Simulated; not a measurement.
# Cu-Rh-Cu stack of (111) layers: electron–phonon coupling and resistivity

How good a conductor is Cu-Rh-Cu stack of (111) layers when only phonons scatter, and how much computing does the answer need?

Program: an electronic-structure code. Level of theory: DFT LDA, scalar-relativistic, plane waves, PAW; PAW set soft_1. Results are calculated unless marked as measured.

## 1. Set-up

The cell holds 3 atoms: 2 Cu and 1 Rh. Its edges and angles: a = 2.687 Å, b = 2.687 Å, c = 15.388 Å, α = 90.0°, β = 90.0°, γ = 120.0°. Vacuum lies along c.

Structure file:

```cif
data_structure
_symmetry_space_group_name_H-M 'P 1'
_symmetry_Int_Tables_number 1
_cell_length_a 2.6870
_cell_length_b 2.6870
_cell_length_c 15.3879
_cell_angle_alpha 90.000
_cell_angle_beta 90.000
_cell_angle_gamma 120.000
_cell_volume 96.22
loop_
_atom_site_label
_atom_site_type_symbol
_atom_site_fract_x
_atom_site_fract_y
_atom_site_fract_z
_atom_site_occupancy
Cu1 Cu 0.00000 0.00000 0.35742 1
Rh2 Rh 0.33333 0.66667 0.50000 1
Cu3 Cu 0.66667 0.33333 0.64258 1
```

## 2. Rough relaxation

The start is far from rest, so a relaxation with loose thresholds does the first part.

Contents of input.yaml:

```yaml
crystal:
  lattice:
    - [2.68701, 0.0, 0.0]
    - [-1.3435, 2.32702, 0.0]
    - [0.0, 0.0, 15.38786]
  atoms:
    - { symbol: Cu, position: [0.0, 0.0, 0.35742457] }
    - { symbol: Rh, position: [0.33333333, 0.66666667, 0.5] }
    - { symbol: Cu, position: [0.66666667, 0.33333333, 0.64257543] }
  periodic: [true, true, false]
kpoints:
  mp_grid: { grid: [9, 9, 1] }
hamiltonian:
  xc: lda
  pseudopotentials: { kind: paw, paw: { folder: soft_1 }, xc_functional: pbe }
scf:
  occupations: { method: gaussian, width: 0.1 }
output:
  forces: true
  stress: true
  eigenvalues: true
relax:
  adjacent_minimum: "off"
  f_tol: 0.05
  max_steps: 80
  cell: { stress_2d_tol: 0.02 }
```

Started as:

```console
dft run input.yaml --threads 4 --pin off --max-ram 12288MiB --backend cpu --events-out ev --progress --plain --runs-dir out
```

Numbers of over 12 decimals in the logs are rounded to 6 here.

Log:

```text
Warning: crystal.periodic: the lattice vector that does not repeat stood 0.000° off the slab's normal, 15.388 Å along it as the deck builds it. The run solves the slab on a vector along the normal, 32.576 Å long, with every atom where it was (on the deck's vector they left 11.00 Å outside them, and the widest stretch free of ions among them is 2.19 Å). A fractional position that the run reports is one of the run's ce [...]
The last accepted step is kept in <dir> (removed where the run ends without a failure and the disk answers)
crystal.periodic: the lattice vector that does not repeat stood 0.000° off the slab's normal, 15.388 Å along it as the deck builds it. The run solves the slab on a vector along the normal, 32.576 Å long, with every atom where it was (on the deck's vector they left 11.00 Å outside them, and the widest stretch free of ions among them is 2.19 Å). A fractional position that the run reports is one of the run's cell, which [...]
Engine: dft, aarch64-unknown-linux-gnu
Pseudopotentials: kind: paw
Pseudopotential: Cu, paw, valence charge 19, recommended cutoff 420 eV (normal), soft_1/Cu.paw
Pseudopotential: Rh, paw, valence charge 17, recommended cutoff 420 eV (normal), soft_1/Rh.paw
Functional definition: SPW92
  exchange = slater_x
  correlation = pw_c
Crystal: 3 atoms, lattice volume = 203.687 Å³
Basis set: ecut = 420 eV, 4027 PW (Γ)
Bands: 33, of which v1, the nominal top of the filled ones, is band 28 counted from 1 (27 counted from 0)
Symmetry: 12 space group operations
Space group: P-3m1 (ITA 164), of the structure as read, at distance tolerance 5.9e-5 Å
k-points: 12 of 81
Non-local potential: Cu, projectors of the file, l = 0: 3, l = 1: 2, l = 2: 3, l = 3: 1
Non-local potential: Rh, projectors of the file, l = 0: 3, l = 1: 2, l = 2: 2, l = 3: 1
PAW form: soft (Blöchl's): semilocal exchange-correlation on the pseudo side does not see the compensation charge
PAW frozen core: Cu, regenerated for the run's functional, and the local potential with it (the file was generated under x = pbe(κ = 0.804, μ = 0.219515), c = pbe(β = 0.066725))
PAW frozen core: Rh, regenerated for the run's functional, and the local potential with it (the file was generated under x = pbe(κ = 0.804, μ = 0.219515), c = pbe(β = 0.066725))
PAW one-centre angular grid: Cu, 590 points (default); XC on 64 Gauss nodes
PAW one-centre angular grid: Rh, 590 points (default); XC on 64 Gauss nodes
Initial density: superposition of atomic densities (neutral atoms: chi_scale 0, normalization atom)
Initial wavefunctions: pseudopotential atomic-orbital guess
Functional: x = slater, c = lda
SCF iter   1: F=—  HF=-19391.161518 eV  |F-HF|=—  |Δ(HF+E_count)|=         —  Δρ=1.41e-1  dr2=3.64e1  ethr=3.10e-3  ⟨swp⟩=14.2  Hψ=2841  notcnv=0
preconditioner: auto → LDOS  [metal: Δε(μ)=0.037 eV  Ē_g=6.081 eV  σ=0.100 eV  W_gap=0.21  n_scr=22 (ndim 8)  ℏωp=14.5 eV  f_vac=0.752  D(μ)=9.72/eV (n_scr^D=108)  β→1.0]
SCF iter   2: F=—  HF=-19394.261270 eV  |F-HF|=—  |Δ(HF+E_count)|=    3.10e0  Δρ=1.25e-1  dr2=3.15e1  ethr=3.10e-3  ⟨swp⟩=4.5  Hψ=1262  notcnv=0  defer=8
SCF iter   3: F=—  HF=-19388.977417 eV  |F-HF|=—  |Δ(HF+E_count)|=    5.28e0  Δρ=5.01e-2  dr2=9.32e0  ethr=3.10e-3  ⟨swp⟩=2.8  Hψ=992  notcnv=0  defer=10
SCF iter   4: F=—  HF=-19388.482100 eV  |F-HF|=—  |Δ(HF+E_count)|=   4.95e-1  Δρ=2.78e-2  dr2=3.34e0  ethr=3.10e-3  ⟨swp⟩=3.8  Hψ=971  notcnv=0  defer=9
SCF iter   5: F=—  HF=-19388.101664 eV  |F-HF|=—  |Δ(HF+E_count)|=   3.80e-1  Δρ=1.24e-2  dr2=6.03e-1  ethr=3.10e-3  ⟨swp⟩=2.7  Hψ=780  notcnv=0  defer=8
SCF iter   6: F=—  HF=-19388.043906 eV  |F-HF|=—  |Δ(HF+E_count)|=   5.78e-2  Δρ=6.44e-3  dr2=1.92e-1  ethr=1.10e-3  ⟨swp⟩=2.8  Hψ=549  notcnv=0  defer=8
SCF iter   7: F=—  HF=-19388.042270 eV  |F-HF|=—  |Δ(HF+E_count)|=   1.64e-3  Δρ=4.34e-3  dr2=8.25e-2  ethr=3.48e-4  ⟨swp⟩=3.2  Hψ=762  notcnv=0  defer=8
SCF iter   8: F=—  HF=-19388.037386 eV  |F-HF|=—  |Δ(HF+E_count)|=   4.88e-3  Δρ=1.26e-3  dr2=4.16e-3  ethr=1.50e-4  ⟨swp⟩=2.2  Hψ=549  notcnv=0  defer=8
SCF iter   9: F=—  HF=-19388.037161 eV  |F-HF|=—  |Δ(HF+E_count)|=   2.25e-4  Δρ=3.61e-4  dr2=1.43e-4  ethr=7.56e-6  ⟨swp⟩=2.7  Hψ=717  notcnv=0  defer=8
SCF iter  10: F=—  HF=-19388.037133 eV  |F-HF|=—  |Δ(HF+E_count)|=   2.81e-5  Δρ=1.77e-4  dr2=6.79e-5  ethr=2.59e-7  ⟨swp⟩=3.7  Hψ=918  notcnv=0  defer=8
SCF iter  11: F=—  HF=-19388.037110 eV  |F-HF|=—  |Δ(HF+E_count)|=   2.25e-5  Δρ=8.74e-5  dr2=4.47e-5  ethr=1.23e-7  ⟨swp⟩=2.7  Hψ=629  notcnv=0  defer=8
SCF iter  12: F=—  HF=-19388.037107 eV  |F-HF|=—  |Δ(HF+E_count)|=   3.52e-6  Δρ=3.41e-5  dr2=5.93e-6  ethr=8.14e-8  ⟨swp⟩=1.8  Hψ=508  notcnv=0  defer=8
SCF iter  13: F=—  HF=-19388.037107 eV  |F-HF|=—  |Δ(HF+E_count)|=   2.66e-8  Δρ=2.86e-5  dr2=3.38e-6  ethr=1.08e-8  ⟨swp⟩=2.8  Hψ=651  notcnv=0  defer=8
SCF iter  14: F=—  HF=-19388.037107 eV  |F-HF|=—  |Δ(HF+E_count)|=   4.44e-8  Δρ=1.92e-5  dr2=1.37e-6  ethr=6.15e-9  ⟨swp⟩=1.3  Hψ=450  notcnv=0  defer=8
SCF iter  15: F=—  HF=-19388.037107 eV  |F-HF|=—  |Δ(HF+E_count)|=   6.46e-8  Δρ=6.92e-6  dr2=1.45e-7  ethr=2.50e-9  ⟨swp⟩=1.3  Hψ=430  notcnv=0  defer=8
SCF iter  16: F=-19388.037107 eV  HF=-19388.037107 eV  |F-HF|=1.73e-9  |Δ(HF+E_count)|=   4.95e-9  Δρ=1.25e-6  dr2=2.50e-9  ethr=1.82e-10  ⟨swp⟩=14.6  Hψ=2064  notcnv=0
SCF 1 converged in 16 iterations: F = -19388.037107 eV  dr2 = 2.50e-9
  greatest PAW one-centre occupation: 1.000 electrons in one spin orbital (limit 2), on the Cu atom at site 2 (counted from 0), in its partial waves of l = 0
relax step   1: F+E_penalty+E_count = -19388.03710673 eV  Δ(F+E_penalty+E_count) = +0.000e0 eV  max|allowed force component| = 7.813e-1 eV/Å  Δτ_max = 0.0000 Å  P = -16.465 N/m  Ω = 203.687 Å³  fix = [c, alpha, beta]  reactions: c +0.000 N/m  (16 SCF iters, dr2 threshold 1.00e-7 eV, accepted)
Crystal: 3 atoms, lattice volume = 184.314 Å³
Basis set: ecut = 420 eV, 3703 PW (Γ)
Initial density: handed on by an earlier stage of this run
Initial wavefunctions: those handed on with the density
iter 1 solved again at ethr=2.00e-3 eV; its pass at ethr=3.10e-3 eV (dr2=1.10e0 eV) is discarded
SCF iter   1: F=—  HF=-19388.612494 eV  |F-HF|=—  |Δ(HF+E_count)|=         —  Δρ=2.97e-2  dr2=1.12e0  ethr=2.00e-3  ⟨swp⟩=1.2  Hψ=2866  notcnv=0
preconditioner: auto → LDOS  [metal: Δε(μ)=0.005 eV  Ē_g=7.203 eV  σ=0.100 eV  W_gap=0.03  n_scr=22 (ndim 8)  ℏωp=15.2 eV  f_vac=0.760  D(μ)=5.45/eV (n_scr^D=22)  β→1.0]
SCF iter   2: F=—  HF=-19389.221810 eV  |F-HF|=—  |Δ(HF+E_count)|=   6.09e-1  Δρ=4.11e-2  dr2=7.78e0  ethr=2.00e-3  ⟨swp⟩=5.1  Hψ=1058  notcnv=0  defer=2  recentre
[...]
SCF iter   2: F=—  HF=-19388.509879 eV  |F-HF|=—  |Δ(HF+E_count)|=   5.55e-4  Δρ=4.45e-3  dr2=2.08e-2  ethr=2.68e-5  ⟨swp⟩=2.4  Hψ=822  notcnv=0
SCF iter   3: F=—  HF=-19388.507291 eV  |F-HF|=—  |Δ(HF+E_count)|=   2.59e-3  Δρ=3.37e-3  dr2=1.43e-2  ethr=2.68e-5  ⟨swp⟩=3.1  Hψ=953  notcnv=0
SCF iter   4: F=—  HF=-19388.504551 eV  |F-HF|=—  |Δ(HF+E_count)|=   2.74e-3  Δρ=1.25e-3  dr2=1.55e-3  ethr=2.59e-5  ⟨swp⟩=2.7  Hψ=605  notcnv=0
SCF iter   5: F=—  HF=-19388.504321 eV  |F-HF|=—  |Δ(HF+E_count)|=   2.29e-4  Δρ=1.10e-4  dr2=1.74e-5  ethr=2.83e-6  ⟨swp⟩=3.0  Hψ=828  notcnv=0
SCF iter   6: F=—  HF=-19388.504304 eV  |F-HF|=—  |Δ(HF+E_count)|=   1.77e-5  Δρ=2.30e-5  dr2=2.44e-6  ethr=3.17e-8  ⟨swp⟩=3.8  Hψ=1018  notcnv=0
SCF iter   7: F=—  HF=-19388.504305 eV  |F-HF|=—  |Δ(HF+E_count)|=   1.01e-6  Δρ=3.59e-5  dr2=2.53e-6  ethr=4.43e-9  ⟨swp⟩=3.3  Hψ=853  notcnv=0
SCF iter   8: F=—  HF=-19388.504305 eV  |F-HF|=—  |Δ(HF+E_count)|=   5.16e-8  Δρ=2.38e-5  dr2=6.39e-7  ethr=4.43e-9  ⟨swp⟩=2.0  Hψ=546  notcnv=0
SCF iter   9: F=-19388.504305 eV  HF=-19388.504305 eV  |F-HF|=3.59e-8  |Δ(HF+E_count)|=   1.34e-7  Δρ=8.05e-6  dr2=6.34e-8  ethr=5.45e-10  ⟨swp⟩=10.9  Hψ=2143  notcnv=0
SCF 3 converged in 9 iterations: F = -19388.504305 eV  dr2 = 6.34e-8
relax step   3: F+E_penalty+E_count = -19388.50430485 eV  Δ(F+E_penalty+E_count) = -2.456e-2 eV  max|allowed force component| = 7.305e-2 eV/Å  Δτ_max = 0.0501 Å  P = +0.021 N/m  Ω = 180.771 Å³  energy of the carried Pulay correction = +2.504e-3 eV  fix = [c, alpha, beta]  reactions: c +0.000 N/m  (9 SCF iters, dr2 threshold 3.00e-7 eV, accepted)
[...]
relax step   4: F+E_penalty+E_count = -19388.50533062 eV  Δ(F+E_penalty+E_count) = -1.026e-3 eV  max|allowed force component| = 2.744e-3 eV/Å  Δτ_max = 0.0139 Å  P = -0.083 N/m  Ω = 180.448 Å³  energy of the carried Pulay correction = +2.541e-3 eV  fix = [c, alpha, beta]  reactions: c -0.000 N/m  (7 SCF iters, dr2 threshold 3.00e-7 eV, accepted)
[...]
relax step   5: F+E_penalty+E_count = -19388.50534687 eV  Δ(F+E_penalty+E_count) = -1.625e-5 eV  max|allowed force component| = 2.842e-4 eV/Å  Δτ_max = 0.0001 Å  P = +0.007 N/m  Ω = 180.363 Å³  energy of the carried Pulay correction = +2.551e-3 eV  fix = [c, alpha, beta]  reactions: c +0.000 N/m  (6 SCF iters, dr2 threshold 8.40e-9 eV, accepted)
Initial wavefunctions: pseudopotential atomic-orbital guess (no wavefunctions were taken with the density)
iter 1 solved again at ethr=3.56e-6 eV; its pass at ethr=3.10e-3 eV (dr2=1.96e-3 eV) is discarded
SCF iter   1: F=—  HF=-19388.502903 eV  |F-HF|=—  |Δ(HF+E_count)|=         —  Δρ=1.08e-4  dr2=2.63e-6  ethr=3.56e-6  ⟨swp⟩=5.2  Hψ=4355  notcnv=0
eigensolver tolerance schedule: the retry pair's looser diagonalisation over-reported the residual by 741.70 of it (diagonalisation noise at 5.75 of the residual, at the tolerance the schedule requests for it); recorded, not acted on — ethr = c·dr2/N_el stays at c = 1.0e-1
preconditioner: auto → LDOS  [metal: Δε(μ)=0.120 eV  Ē_g=7.529 eV  σ=0.100 eV  W_gap=0.48  n_scr=22 (ndim 8)  ℏωp=15.4 eV  f_vac=0.756  D(μ)=1.69/eV (n_scr^D=12)  β→1.0]
SCF iter   2: F=—  HF=-19388.502827 eV  |F-HF|=—  |Δ(HF+E_count)|=   7.62e-5  Δρ=3.70e-4  dr2=1.66e-4  ethr=4.79e-9  ⟨swp⟩=5.2  Hψ=1375  notcnv=0
SCF iter   3: F=—  HF=-19388.502815 eV  |F-HF|=—  |Δ(HF+E_count)|=   1.16e-5  Δρ=2.40e-4  dr2=1.17e-4  ethr=4.79e-9  ⟨swp⟩=4.1  Hψ=1095  notcnv=0
SCF iter   4: F=—  HF=-19388.502795 eV  |F-HF|=—  |Δ(HF+E_count)|=   2.04e-5  Δρ=4.96e-5  dr2=4.60e-6  ethr=4.79e-9  ⟨swp⟩=4.0  Hψ=1050  notcnv=0
SCF iter   5: F=—  HF=-19388.502798 eV  |F-HF|=—  |Δ(HF+E_count)|=   3.19e-6  Δρ=2.97e-5  dr2=1.64e-6  ethr=4.79e-9  ⟨swp⟩=3.0  Hψ=783  notcnv=0
SCF iter   6: F=—  HF=-19388.502799 eV  |F-HF|=—  |Δ(HF+E_count)|=   5.69e-7  Δρ=8.82e-6  dr2=1.11e-7  ethr=2.98e-9  ⟨swp⟩=2.3  Hψ=543  notcnv=0
SCF iter   7: F=—  HF=-19388.502799 eV  |F-HF|=—  |Δ(HF+E_count)|=   6.27e-7  Δρ=2.25e-6  dr2=4.89e-9  ethr=2.01e-10  ⟨swp⟩=3.2  Hψ=895  notcnv=0
SCF iter   8: F=—  HF=-19388.502799 eV  |F-HF|=—  |Δ(HF+E_count)|=   1.78e-8  Δρ=5.06e-7  dr2=1.66e-10  ethr=8.89e-12  ⟨swp⟩=3.8  Hψ=946  notcnv=0
SCF iter   9: F=—  HF=-19388.502799 eV  |F-HF|=—  |Δ(HF+E_count)|=   2.30e-9  Δρ=9.92e-8  dr2=9.03e-12  ethr=1.00e-12  ⟨swp⟩=3.1  Hψ=805  notcnv=0
SCF iter  10: F=-19388.502799 eV  HF=-19388.502799 eV  |F-HF|=5.82e-11  |Δ(HF+E_count)|=  4.37e-11  Δρ=3.15e-8  dr2=1.21e-12  ethr=1.00e-12  ⟨swp⟩=15.0  Hψ=3119  notcnv=0
SCF 6 converged in 10 iterations: F = -19388.502799 eV  dr2 = 1.21e-12
relax step   6: F+E_penalty+E_count = -19388.50279926 eV  Δ(F+E_penalty+E_count) = +2.548e-3 eV  max|allowed force component| = 5.406e-4 eV/Å  Δτ_max = 0.0000 Å  P = +0.002 N/m  Ω = 180.363 Å³  fix = [c, alpha, beta]  reactions: c +0.000 N/m  stress off target by 1.54e-3 N/m on what of the cell is left free  SCF on the basis re-selected at this cell (its energy is not comparable with the rows above)  (10 SCF iters)
basis re-selected at this cell: Δ(F+E_penalty+E_count) = +2.548e-3 eV, ΔP = -0.006 N/m vs the last step (what re-selecting the basis moved, of the pressure what is left beyond the Pulay correction that the steps carried, after the strain that the cell walked since its last selection, with what the two solves' SCF thresholds leave and, on support functions, any second-order correction that the steps lacked; it is no m [...]
SCF converged after 10 iterations
Free energy (F): -19388.502799 eV
Harris-Foulkes:  -19388.502799 eV  (|F-HF|=5.82e-11)
Internal energy: -19388.494319 eV  (E = F + TS)
E sigma→0 (E₀):  -19388.498559 eV
Entropy (-TS):   -0.008481 eV (-2.827 meV/atom)
Fermi energy:    -5.483434 eV
--- Per-component energies (eV) ---
  E_band       = -2094.199031
  E_kinetic    = 1066.496755
  E_local      = -309590.692859  (includes V_loc(G=0)·N_el)
  E_nonlocal   = 2098.192160
  E_hartree    = 153275.071142
  E_xc         = -337.630942
  E_vxc        = -430.383072  (∫ρ·V_xc dr)
  E_paw        = -6977.249104  (= ΣΔE_a)
  E_vpaw       = -1787.956021  (= ΣTr[D̂ρ^β])
  E_aug_tail   = 0.001743  (compensation charges beyond the density's cutoff)
  E_ewald      = 141075.794982
  E_core_change = 1.521804  (= ΣΔE_core)
  E_smearing   = -0.008481  (= −TS)
  E_closure    = 0.000000  (closes the sum)
  Σ components = -19388.502799   (vs F -19388.502799, Δ=0.00e0)
--- Forces (eV/Å), atoms counted from 1 ---
  atom   1  Cu     0.00000000    -0.00000000    -0.00054055
  atom   2  Rh    -0.00000000     0.00000000     0.00000000
  atom   3  Cu    -0.00000000     0.00000000     0.00054055
  max |Σ_I F_I| component: 1.85e-17 eV/Å
--- 2D stress c σ (N/m, compression-positive) ---
        0.001536       0.000000       0.000000
        0.000000       0.001536       0.000000
        0.000000       0.000000       0.000000
  P = ½ c Tr σ = 0.0015 N/m
--- Band table (eV; the first three rows and the last of 12) ---
  k-point 0: bands = [... 24 lower, -7.0655, -7.0189, -7.0189, -6.5129, -5.2509, -5.2509, -5.1756, -0.4379, ... 1 higher]
  k-point 1: bands = [... 24 lower, -7.2829, -7.1445, -6.9895, -6.1345, -5.7972, -5.3210, -3.7247, -0.0856, ... 1 higher]
  k-point 2: bands = [... 24 lower, -7.4143, -7.2347, -6.6399, -6.2978, -5.4887, -4.6203, -1.9383, 0.9534, ... 1 higher]
  k-point 11: bands = [... 24 lower, -6.6642, -6.6642, -5.6340, -0.0641, 0.1531, 0.1531, 0.5174, 1.9230, ... 1 higher]
--- Relaxed structure (5 steps of the walk, 5 accepted, 1 SCFs on fresh bases) ---
  F+E_penalty+E_count = -19388.50279926 eV   max|allowed force component| = 5.406e-4 eV/Å   (the final SCF, on the basis selected at the relaxed cell)
  cell:  # Å, volume = 180.3633 Å³
    - [2.528493, -2.7164503363150543e-6, 0]
    - [-1.264244, 2.189741, 0]
    - [0, 0, 32.575723]
  atoms:
    - { symbol: Cu, position: [0, 0, 0.170196] }
    - { symbol: Rh, position: [0.333333, 0.666667, 0.236186] }
    - { symbol: Cu, position: [0.666667, 0.333333, 0.302176] }
```

Wall time 13 s (4 threads of Arm Neoverse V1, shared host); peak memory 0.51 GiB.

The steps of the relaxation:

```tsv
step	energy less that of the first step (eV)	largest force component (eV/Å)	volume (Å³)
1	0.0000	0.7813	203.69
2	-0.4426	0.2919	184.31
3	-0.4672	0.0731	180.77
4	-0.4682	0.0027	180.45
5	-0.4682	0.0003	180.36
6*	-0.4657	0.0005	180.36
```

Relaxation steps marked * repeat the geometry before them on a plane-wave basis chosen anew for their cell, so energy and pressure can jump there.

The run keeps the 12 symmetry operations that it works with, so distortions that break them were not tested.

```tsv
cell as run	before	after	change
a (Å)	2.687	2.528	-5.9 %
b (Å)	2.687	2.528	-5.9 %
```

The atoms that moved most (Å, along periodic axes as changes of fractional coordinates times the final cell, across vacuum about the mean position):

```tsv
atom	dx	dy	dz	length
Cu3	0.000	0.000	-0.044	0.044
Cu1	0.000	0.000	0.044	0.044
```

The relaxed structure:

```xyz
3
Lattice="2.5285 0.0000 0.0000 -1.2642 2.1897 0.0000 0.0000 0.0000 32.5757" Properties=species:S:1:pos:R:3
Cu    0.0000    0.0000    5.5443
Rh    0.0000    1.4598    7.6939
Cu    1.2642    0.7299    9.8436
```

This step gave:

| Quantity | Value |
| --- | --- |
| metallic on mesh | yes |
| gap on the k-mesh | 0 eV |

The relaxation ends with a largest force component of 5.4e-4 eV/Å.

## 3. Relaxation

The structure is brought to rest under this functional.

input.yaml, the sections that differ from step 2:

```yaml
crystal:
  lattice:
    - [2.528493118, -2.7165e-06, 0.0]
    - [-1.2642442065, 2.1897406317, 0.0]
    - [0.0, 0.0, 32.5757230251]
  atoms:
    - { symbol: Cu, position: [0.0, 0.0, 0.1701960511] }
    - { symbol: Rh, position: [0.3333333333, 0.6666666667, 0.2361860086] }
    - { symbol: Cu, position: [0.6666666667, 0.3333333333, 0.3021759662] }
  periodic: [true, true, false]
kpoints:
  mp_grid: { grid: [15, 15, 1] }
relax:
  adjacent_minimum: "off"
  f_tol: 0.005
  max_steps: 80
  cell: { stress_2d_tol: 0.02 }
# hamiltonian, scf, output: as in step 2
```

Log:

```text
[the first part of the log is left out]
  E_paw        = -6976.843068  (= ΣΔE_a)
  E_vpaw       = -1787.154793  (= ΣTr[D̂ρ^β])
  E_aug_tail   = 0.001779  (compensation charges beyond the density's cutoff)
  E_ewald      = 140587.305639
  E_core_change = 1.521804  (= ΣΔE_core)
  E_smearing   = -0.010253  (= −TS)
  E_closure    = 0.000000  (closes the sum)
  Σ components = -19388.484996   (vs F -19388.484996, Δ=0.00e0)
--- Forces (eV/Å), atoms counted from 1 ---
  atom   1  Cu     0.00000000     0.00000000     0.00001902
[...]
0.000000      -0.000000      -0.000000
  P = ½ c Tr σ = -0.0001 N/m
--- Band table (eV; the first three rows and the last of 27) ---
[...]
--- Relaxed structure (5 steps of the walk, 5 accepted, 1 SCFs on fresh bases) ---
[...]
cell:  # Å, volume = 181.5031 Å³
    - [2.536470, -2.7250361464484457e-6, 0]
    - [-1.268233, 2.196649, 0]
    - [0, 0, 32.5757230251]
  atoms:
    - { symbol: Cu, position: [2.8812121120948037e-19, 5.762434947015186e-19, 0.170800] }
    - { symbol: Rh, position: [0.333333, 0.666667, 0.236186] }
    - { symbol: Cu, position: [0.666667, 0.333333, 0.301572] }
```

Wall time 21 s (4 threads); peak memory 0.56 GiB; 77 s of CPU time.

Relaxation path:

```tsv
step	energy less that of the first step (eV)	largest force component (eV/Å)	volume (Å³)
1	0.0000	0.0816	180.36
2	-0.0016	0.0303	180.86
3	-0.0020	0.0043	181.62
4	-0.0020	0.0029	181.49
5	-0.0020	0.0000	181.50
6	-0.0022	0.0000	181.50
```

The log counts 1 steps on a newly chosen plane-wave basis, not all of them marked here; energy and pressure can jump at such steps.

```tsv
cell as run	before	after	change
a (Å)	2.528	2.536	+0.3 %
b (Å)	2.528	2.536	+0.3 %
```

The atoms that moved most (Å, along periodic axes as changes of fractional coordinates times the final cell, across vacuum about the mean position):

```tsv
atom	dx	dy	dz	length
Cu3	0.000	0.000	-0.020	0.020
Cu1	0.000	0.000	0.020	0.020
```

The relaxed structure:

```xyz
3
Lattice="2.5365 0.0000 0.0000 -1.2682 2.1966 0.0000 0.0000 0.0000 32.5757" Properties=species:S:1:pos:R:3
Cu    0.0000    0.0000    5.5639
Rh    0.0000    1.4644    7.6939
Cu    1.2682    0.7322    9.8239
```

The relaxation ends with a largest force component of 1.9e-5 eV/Å.

[end of part 1 of 4]

[Logs are printed without paths, hosts, clocks, repeated set-up lines and the standing remarks that a program may print on its own settings, such as how far it seeks lower states.]

[Hosts, paths, dates, database ids (printed as entryN), source tags and the programs' standing remarks are cut or masked in the printed files.]
